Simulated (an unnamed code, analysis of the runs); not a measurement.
# Scatterers in a linear Au chain, part 3 of 3

Wanted: T(E), conductance and thermopower of the chain with each of a few defects.

unnamed code; DFT PBE, plane waves, PAW; relaxation of a chain's period (the session's first sound run).

So far, transmission at the energy nearest the Fermi level, one spin: step 4 (transmission) 0.991. Also conductance of the lead as this run defines it (G₀): step 3 (the perfect wire) 1.41.

## Step 6: Relaxing the junction

This step: DFT PBE, plane waves, PAW; relaxation of a junction in a chain, ends held (unnamed code).

System of this step: linear Au chain, two Au replaced by Ga, 3 periods apart. The cell holds 13 atoms: 11 Au and 2 Ga. Its edges and angles: a = 7.500 Å, b = 7.500 Å, c = 33.054 Å, α = 90.0°, β = 90.0°, γ = 90.0°. Regions: held atoms, 8 atoms (8 Au); free atoms, 5 atoms (3 Au and 2 Ga). Vacuum lies along a and b. The structure's axis is c.

5 atoms at the defect are free to relax, while 8 stay where the perfect chain has them, so that the ends still repeat as a lead.

Contents of input.yaml:

```yaml
crystal:
  lattice:
    - [7.5, 0.0, 0.0]
    - [0.0, 7.5, 0.0]
    - [0.0, 0.0, 33.0536966863]
  atoms:
    - { symbol: Au, position: [0.5, 0.5, 0.0] }
    - { symbol: Au, position: [0.5, 0.5, 0.078095994] }
    - { symbol: Au, position: [0.5, 0.5, 0.156191987] }
    - { symbol: Au, position: [0.5, 0.5, 0.234287981] }
    - { symbol: Au, position: [0.5, 0.5, 0.312383974] }
    - { symbol: Ga, position: [0.5, 0.5, 0.386667989] }
    - { symbol: Au, position: [0.5, 0.5, 0.460952003] }
    - { symbol: Au, position: [0.5, 0.5, 0.539047997] }
    - { symbol: Ga, position: [0.5, 0.5, 0.613332011] }
    - { symbol: Au, position: [0.5, 0.5, 0.687616026] }
    - { symbol: Au, position: [0.5, 0.5, 0.765712019] }
    - { symbol: Au, position: [0.5, 0.5, 0.843808013] }
    - { symbol: Au, position: [0.5, 0.5, 0.921904006] }
kpoints:
  mp_grid: { grid: [1, 1, 2] }
scf:
  occupations: { method: fermi_dirac, width: 0.05 }
hamiltonian:
  xc: pbe
relax:
  constraints: [{ sites: [0, 1, 2, 3, 9, 10, 11, 12] }]
  f_tol: 0.03
  max_steps: 40
```

Started as:

```sh
> dft run input.yaml --threads 4 --pin off --max-ram 8192MiB --backend cpu --events-out ev --progress --plain --runs-dir out
```

Numbers of over 12 decimals in the logs are rounded to 6 here.

The log of the run:

```text
Warning: crystal.symmetry: narrowed to the stabiliser of the relax constraints — unitary ops 16 → 8; lowered at sites 4, 9 (the operations that carried what is held of a site onto what its image site leaves free; the constrained walk keeps no symmetry that its constraints do not admit)
[...]
Crystal: 13 atoms, lattice volume = 1859.270 Å³
Basis set: ecut = 420 eV, 36375 PW (Γ), exchange–correlation on 108×108×450 points (8 copies of the dense FFT grid, shifted against one another)
Bands: 141, of which v1, the nominal top of the filled ones, is band 118 counted from 1 (117 counted from 0)
Symmetry: 8 space group operations
k-points: 2
[...]
SCF iter   1: F=—  HF=-152194.650778 eV  |F-HF|=—  |Δ(HF+E_count)|=         —  Δρ=4.87e-3  dr2=5.08e0  ethr=1.77e-3  ⟨swp⟩=7.5  Hψ=1174  notcnv=0  defer=4
[...]
SCF iter  11: F=-152194.247291 eV  HF=-152194.247293 eV  |F-HF|=1.97e-6  |Δ(HF+E_count)|=   4.49e-6  Δρ=7.94e-6  dr2=2.94e-6  ethr=9.57e-9  ⟨swp⟩=3.0  Hψ=842  notcnv=0
SCF 1 converged in 11 iterations: F = -152194.247291 eV  dr2 = 2.94e-6
[...]
relax step   1: F+E_penalty+E_count = -152194.24729128 eV  Δ(F+E_penalty+E_count) = +0.000e0 eV  max|allowed force component| = 8.135e-1 eV/Å  Δτ_max = 0.0000 Å  (11 SCF iters, dr2 threshold 2.25e-5 eV, accepted)
[...]
SCF iter   5: F=-152194.318540 eV  HF=-152194.318561 eV  |F-HF|=2.12e-5  |Δ(HF+E_count)|=   4.20e-5  Δρ=2.65e-5  dr2=2.95e-5  ethr=1.76e-8  ⟨swp⟩=3.0  Hψ=1107  notcnv=0
SCF 2 converged in 5 iterations: F = -152194.318540 eV  dr2 = 2.95e-5
relax step   2: F+E_penalty+E_count = -152194.31854019 eV  Δ(F+E_penalty+E_count) = -7.125e-2 eV  max|allowed force component| = 1.323e-1 eV/Å  Δτ_max = 0.0991 Å  (5 SCF iters, dr2 threshold 4.14e-5 eV, accepted)
SCF iter   1: F=—  HF=-152194.322868 eV  |F-HF|=—  |Δ(HF+E_count)|=         —  Δρ=2.67e-4  dr2=1.33e-3  ethr=6.48e-6  ⟨swp⟩=3.0  Hψ=504  notcnv=0  defer=32
[...]
SCF iter   5: F=-152194.320972 eV  HF=-152194.320972 eV  |F-HF|=4.21e-7  |Δ(HF+E_count)|=   2.71e-6  Δρ=4.05e-6  dr2=5.92e-7  ethr=4.66e-10  ⟨swp⟩=3.0  Hψ=1109  notcnv=0
SCF 3 converged in 5 iterations: F = -152194.320972 eV  dr2 = 5.92e-7
relax step   3: F+E_penalty+E_count = -152194.32097193 eV  Δ(F+E_penalty+E_count) = -2.432e-3 eV  max|allowed force component| = 7.257e-3 eV/Å  Δτ_max = 0.0147 Å  (5 SCF iters, dr2 threshold 1.09e-6 eV, accepted)
[...]
SCF iter   4: F=-152194.320972 eV  HF=-152194.320972 eV  |F-HF|=2.47e-8  |Δ(HF+E_count)|=   2.04e-8  Δρ=7.72e-7  dr2=2.53e-8  ethr=4.26e-11  ⟨swp⟩=4.0  Hψ=872  notcnv=0
SCF 4 converged in 4 iterations: F = -152194.320972 eV  dr2 = 2.53e-8
relax step   4: F+E_penalty+E_count = -152194.32097234 eV  Δ(F+E_penalty+E_count) = -4.131e-7 eV  max|allowed force component| = 7.217e-3 eV/Å  Δτ_max = 0.0000 Å  (4 SCF iters, accepted)
SCF converged after 4 iterations
Free energy (F): -152194.320972 eV
[...]
Internal energy: -152194.242784 eV  (E = F + TS)
E sigma→0 (E₀):  -152194.281878 eV
Entropy (-TS):   -0.078188 eV (-6.014 meV/atom)
Fermi energy:    -2.797627 eV
[...]
--- Forces (eV/Å), atoms counted from 1 ---
  atom   1  Au     0.00000000     0.00000000    -0.00025217
  atom   2  Au     0.00000000     0.00000000    -0.01092491
  atom   3  Au    -0.00000000     0.00000000    -0.04277604
  atom   4  Au     0.00000000     0.00000000     0.47817581
  atom   5  Au    -0.00000000     0.00000000    -0.00721692
  atom   6  Ga     0.00000000     0.00000000     0.00056895
  atom   7  Au    -0.00000000     0.00000000    -0.00034153
  atom   8  Au    -0.00000000     0.00000000    -0.00027233
  atom   9  Ga     0.00000000     0.00000000    -0.00007296
  atom  10  Au    -0.00000000     0.00000000    -0.38795090
  atom  11  Au     0.00000000     0.00000000    -0.10428913
  atom  12  Au    -0.00000000     0.00000000     0.06355136
  atom  13  Au     0.00000000     0.00000000     0.01179529
  max |Σ_I F_I| component: 5.49e-6 eV/Å
--- Relaxed structure (4 steps of the walk, 4 accepted, 0 SCFs on fresh bases) ---
  F+E_penalty+E_count = -152194.32097234 eV   max|allowed force component| = 7.217e-3 eV/Å
  atoms:
    - { symbol: Au, position: [0.5, 0.5, 0.0] }
    - { symbol: Au, position: [0.5, 0.5, 0.078095994] }
    - { symbol: Au, position: [0.5, 0.5, 0.156191987] }
    - { symbol: Au, position: [0.5, 0.5, 0.234288] }
    - { symbol: Au, position: [0.5, 0.5, 0.314248] }
    - { symbol: Ga, position: [0.5, 0.5, 0.386616] }
    - { symbol: Au, position: [0.5, 0.5, 0.460183] }
    - { symbol: Au, position: [0.5, 0.5, 0.541601] }
    - { symbol: Ga, position: [0.5, 0.5, 0.615202] }
    - { symbol: Au, position: [0.5, 0.5, 0.687616026] }
    - { symbol: Au, position: [0.5, 0.5, 0.765712] }
    - { symbol: Au, position: [0.5, 0.5, 0.843808] }
    - { symbol: Au, position: [0.5, 0.5, 0.921904006] }
```

Elapsed: 24 s, on 4 threads of Intel Xeon 6975P-C (Granite Rapids), shared host; peak memory 2.6 GiB.

Step by step:

```csv
step,energy less that of the first step (eV),largest force component (eV/Å)
1,0.0000,0.8135
2,-0.0712,0.1323
3,-0.0737,0.0073
4,-0.0737,0.0072
```

The atoms that moved most (Å):

```csv
atom,dx,dy,dz,length
Au8,0.000,0.000,0.084,0.084
Ga9,0.000,0.000,0.062,0.062
Au5,0.000,0.000,0.062,0.062
Au7,0.000,0.000,-0.025,0.025
```

This step gave:

```
energy at zero smearing : -152194.2819 eV
```

The largest force component on a free atom ends at 0.007 eV/Å, under the limit of 0.03. The first Ga ends nearest to Au at 2.39 Å and Au at 2.43 Å.

## Step 7: Transmission between the leads

This step: DFT PBE, plane waves, PAW; transmission of a junction in a chain (unnamed code).

The transmission is computed for this geometry in the same way.

Contents of input.yaml:

```yaml
crystal:
  lattice:
    - [7.5, 0.0, 0.0]
    - [0.0, 7.5, 0.0]
    - [0.0, 0.0, 33.0536966863]
  atoms:
    - { symbol: Au, position: [0.5, 0.5, 0.0] }
    - { symbol: Au, position: [0.5, 0.5, 0.078095994] }
    - { symbol: Au, position: [0.5, 0.5, 0.156191987] }
    - { symbol: Au, position: [0.5, 0.5, 0.234287981] }
    - { symbol: Au, position: [0.5, 0.5, 0.3142483145] }
    - { symbol: Ga, position: [0.5, 0.5, 0.3866155525] }
    - { symbol: Au, position: [0.5, 0.5, 0.4601825667] }
    - { symbol: Au, position: [0.5, 0.5, 0.5416009539] }
    - { symbol: Ga, position: [0.5, 0.5, 0.6152022166] }
    - { symbol: Au, position: [0.5, 0.5, 0.687616026] }
    - { symbol: Au, position: [0.5, 0.5, 0.765712019] }
    - { symbol: Au, position: [0.5, 0.5, 0.843808013] }
    - { symbol: Au, position: [0.5, 0.5, 0.921904006] }
kpoints:
  mp_grid: { grid: [1, 1, 4] }
scf:
  occupations: { method: fermi_dirac, width: 0.05 }
hamiltonian:
  xc: pbe
output:
  transmission:
    e_range: [-2, 2]
    de: 0.035
    kmesh: [1, 1]
    reduced_basis: true
    leads: [[12, 0]]
  dos: { projected: true, e_range: [-4, 3] }
  write_potential: true
  write_density: true
  volumetric_format: npy
```

The log of the run:

```text
[...]
Crystal: 13 atoms, lattice volume = 1859.270 Å³
Basis set: ecut = 420 eV, 36375 PW (Γ)
Bands: 141, of which v1, the nominal top of the filled ones, is band 118 counted from 1 (117 counted from 0)
Symmetry: 8 space group operations
[...]
k-points: 3 of 4 (time reversal used)
[...]
SCF iter   1: F=—  HF=-152194.673712 eV  |F-HF|=—  |Δ(HF+E_count)|=         —  Δρ=4.77e-3  dr2=4.79e0  ethr=1.77e-3  ⟨swp⟩=7.3  Hψ=1797  notcnv=0  defer=4
[...]
SCF iter  13: F=-152194.325302 eV  HF=-152194.325302 eV  |F-HF|=4.81e-8  |Δ(HF+E_count)|=   2.71e-8  Δρ=1.15e-6  dr2=4.62e-8  ethr=4.26e-11  ⟨swp⟩=3.0  Hψ=928  notcnv=0
SCF 1 converged in 13 iterations: F = -152194.325302 eV  dr2 = 4.62e-8
[...]
transmission: 42 of 252 steps passed
transmission: 84 of 252 steps passed
[...]
transmission: 252 of 252 steps passed
[...]
SCF converged after 13 iterations
Free energy (F): -152194.325302 eV
[...]
Internal energy: -152194.231425 eV  (E = F + TS)
E sigma→0 (E₀):  -152194.278364 eV
Entropy (-TS):   -0.093877 eV (-7.221 meV/atom)
Fermi energy:    -2.889891 eV
[...]
--- Band table (eV) ---
  k-point 0: bands = [... 114 lower, -3.1877, -3.0825, -3.0111, -3.0111, -2.0410, -1.8949, -1.1552, -1.1552, ... 19 higher]
  k-point 1: bands = [... 114 lower, -3.1014, -3.0115, -3.0115, -2.9703, -2.3744, -1.5223, -1.1550, -1.1550, ... 19 higher]
  k-point 2: bands = [... 114 lower, -3.0986, -3.0118, -3.0118, -2.7101, -2.7039, -1.2029, -1.1548, -1.1548, ... 19 higher]
--- Transmission ---
  basis      : 497 plane waves across, 42 finite elements along
  points     : 1, standing for a mesh of 1 x 1
[...]
filled         : 38.5 meV under the level at which it is neutral
    channels       : 3.000000e0 a spin
[...]
junction   : crystal 0 to crystal 0, -0.59 to 29.88 Å
    transmission   : 9.993768e-1 a spin
[...]
conductance    : 1.3764e14 S/m² at 300 K (1.3953e14 on every other energy)
[...]
resistance     : 4.4857e-3 Ω µm² beyond half of each lead's own
```

Wall time 60 s (4 threads); peak memory 3.1 GiB.

This step gave:

| Property | Result |
| --- | --- |
| energy at zero smearing | -152194.2784 eV |
| transmission at the energy nearest the Fermi level, one spin | 0.9994 |
| channels at the energy nearest the Fermi level, one spin | 3 |
| step of the lead's Hamiltonian | 62 meV |
| conductance of the junction | 0.9992 G₀ |

Table of transmission, one spin by energy, zero at the Fermi level:

energy (eV), transmission, one spin and a bar:
```
   -2.000      0.654 ####################
   -1.790      0.639 ###################
   -1.615      0.000 
   -1.440      0.941 ############################
   -1.405      0.622 ###################
   -1.195      0.300 #########
   -0.985      0.997 ##############################
   -0.810      0.970 #############################
   -0.600      0.973 #############################
   -0.390      0.986 ##############################
   -0.215      0.992 ##############################
   -0.005      0.999 ##############################
    0.135      1.000 ##############################
    0.205      1.000 ##############################
    0.415      0.994 ##############################
    0.590      0.982 #############################
    0.800      0.953 #############################
    1.010      0.910 ###########################
    1.185      0.865 ##########################
    1.395      0.804 ########################
    1.605      0.739 ######################
    1.815      0.675 ####################
```

The open channels of the lead, one spin by energy, zero at the Fermi level:

```csv
energy (eV),"open channels of the lead, one spin"
-2.000,3
-1.790,3
-1.615,3
-1.405,3
-1.195,5
-0.985,6
-0.810,4
-0.600,4
-0.390,4
-0.215,4
-0.005,3
0.205,1
0.415,1
0.590,1
0.800,1
1.010,1
1.185,1
1.395,1
1.605,1
1.815,1
```

Projected DOS an atom over height of the atomic layer and energy from the Fermi level. Layers: Au Au Au Au Au Ga Au Au Ga Au Au Au Au (hydrogen named only where alone); broadened by a Gaussian of 0.15 eV, since few k-points sample the long cell.

Ten even steps from '_' (0.1 states/eV) to '@' (12.0 states/eV), each cell a mean:
```
__________________________
__________________________
__________________________
__________________________
__________________________
__________________________
--::::..______________..::
..::::::____________..::::
::----::____________::----
**++++++____________==++++
##++++%%____________%%++++
--==--++..________..**--==
__::__::..__....__..::..::
..__....--__::::__--....__
..__....%%__####__%%....__
__..::__==__@@@@__==__::..
::::..__..__----______..::
....__..--________::____..
______..==__....__++..____
____________----__..______
____________....__________
__________________________
```
Columns: height of the atomic layer (Å) from 0 to 30.5 (not evenly spaced); rows upwards: energy from the Fermi level (eV) from -3.98 to 1.47.

The conductance is 0.999 G₀, with 3 channels a spin open in the lead. The lead's Hamiltonian steps by 62.0 meV, which the program calls too much for a lead.

## Step 8: Landauer integrals

This step: Landauer integrals over the computed T(E), interpolated linearly between its energies (analysis of the runs above).

Numbers from this step:

| Property | Result |
| --- | --- |
| conductance at 300 K, interpolated from T(E) | 0.9992 G₀ |
| thermopower at 300 K | -0.09032 μV/K |
| Lorenz number over L0 | 0.9987 |

T(E) held rigid; rough near sharp steps of T(E). The conductance at 300 K by shift of the leads' level:

shift of the leads' level (eV), conductance at 300 K (G₀) and a bar:
```
     -1.6      0.009 
     -1.4      0.523 ################
     -1.2      0.318 #########
     -1.0      0.954 #############################
     -0.8      0.970 #############################
     -0.6      0.973 #############################
     -0.4      0.985 ##############################
     -0.2      0.993 ##############################
      0.0      0.999 ##############################
      0.2      0.999 ##############################
      0.4      0.995 ##############################
      0.6      0.980 #############################
      0.8      0.953 #############################
      1.0      0.912 ###########################
      1.2      0.860 ##########################
      1.4      0.802 ########################
      1.6      0.741 ######################
```

T(E) held rigid; rough near sharp steps of T(E). Table of thermopower at 300 K by shift of the leads' level:

```csv
shift of the leads' level (eV),thermopower at 300 K (μV/K)
-1.65,279
-1.55,-287
-1.40,19.4
-1.30,21.8
-1.20,-28.7
-1.10,-52.4
-0.95,-1.99
-0.85,0.751
-0.75,0.149
-0.65,-0.339
-0.50,-0.460
-0.40,-0.359
-0.30,-0.277
-0.15,-0.302
-0.05,-0.182
0.05,-0.0415
0.15,0.0228
0.30,0.170
0.40,0.327
0.50,0.530
0.65,0.901
0.75,1.18
0.85,1.46
0.95,1.74
1.10,2.14
1.20,2.37
1.30,2.58
1.40,2.76
1.55,2.98
1.65,3.09
```

The two levels move by half the bias each and T(E) is held rigid. Current from the zero-bias T(E) against bias:

```csv
bias (V),current from the zero-bias T(E) (μA)
0.000,0
0.100,7.74
0.200,15.5
0.300,23.2
0.400,30.9
0.500,38.6
0.600,46.3
0.700,54.0
0.800,61.7
0.900,69.4
1.000,77.0
1.100,84.6
1.200,92.2
1.300,99.8
1.400,107
1.500,115
1.600,122
1.700,130
1.800,137
1.900,145
2.000,152
```

The thermopower is -0.0903 μV/K. The Lorenz ratio is 1.00, where the Wiedemann-Franz law gives 1. Moving the level by up to 0.1 eV either way gives -0.29 to -0.0092 μV/K.

## Step 9: Outcome

- conductance of the perfect wire: 1.41 G₀
- conductance, one atom moved sideways, not relaxed: 0.993 G₀
- thermopower, one atom moved sideways, not relaxed: 0.215 μV/K
- conductance, two Au replaced by Ga, 3 periods apart: 0.999 G₀
- thermopower, two Au replaced by Ga, 3 periods apart: -0.0903 μV/K

What this shows: Summed over the computed window, 54 % of the lead's open channels pass the defect; the conductance at 300 K is 0.993 G₀. With one atom moved sideways, not relaxed, 75 % of the conductance of that run's own lead (1.33 G₀) is left. With two Au replaced by Ga, 3 periods apart, 38 % of the conductance of that run's own lead (2.61 G₀) is left, but 71 % of the perfect wire's own run (1.41 G₀): the two leads differ, so the share is not well defined. Transport is coherent and elastic here: the atoms are frozen, so scattering by vibrations plays no part. In 1 junction run the lead taken from the cell conducts 2.61 G₀ against 1.41 G₀ for the perfect chain's own run, a sign of another magnetic state or a shifted level there. The free region is short: held atoms still bear up to 0.5 eV/Å after a relaxation, and in that cell it isn't centred on the defect. Spin-orbit coupling is left out, which matters for the bands of heavy atoms. In 1 run the program finds the step of the lead's Hamiltonian too large, so longer leads may change the transmission. One term of the program's error estimate for a conductance, of a junction or of the perfect wire, reaches 31 % in this session. A cell with an odd number of electrons ran without spin; a level of the scatterer near the Fermi level could split if spin were allowed. Conductances of a perfect chain off the multiples of half a G0 come from band edges within the thermal window; the square box also splits pairs of bands that an isolated chain keeps degenerate, which moves such edges. The lead's cell of one atom keeps the chain straight and evenly spaced; a zigzag or dimerised form may lie lower.

[Logs are printed without paths, hosts, clocks, repeated set-up lines and the standing remarks that a program may print on its own settings, such as how far it seeks lower states.]

[Hosts, paths, dates, database ids (printed as entryN), source tags and the programs' standing remarks are cut or masked in the printed files.]
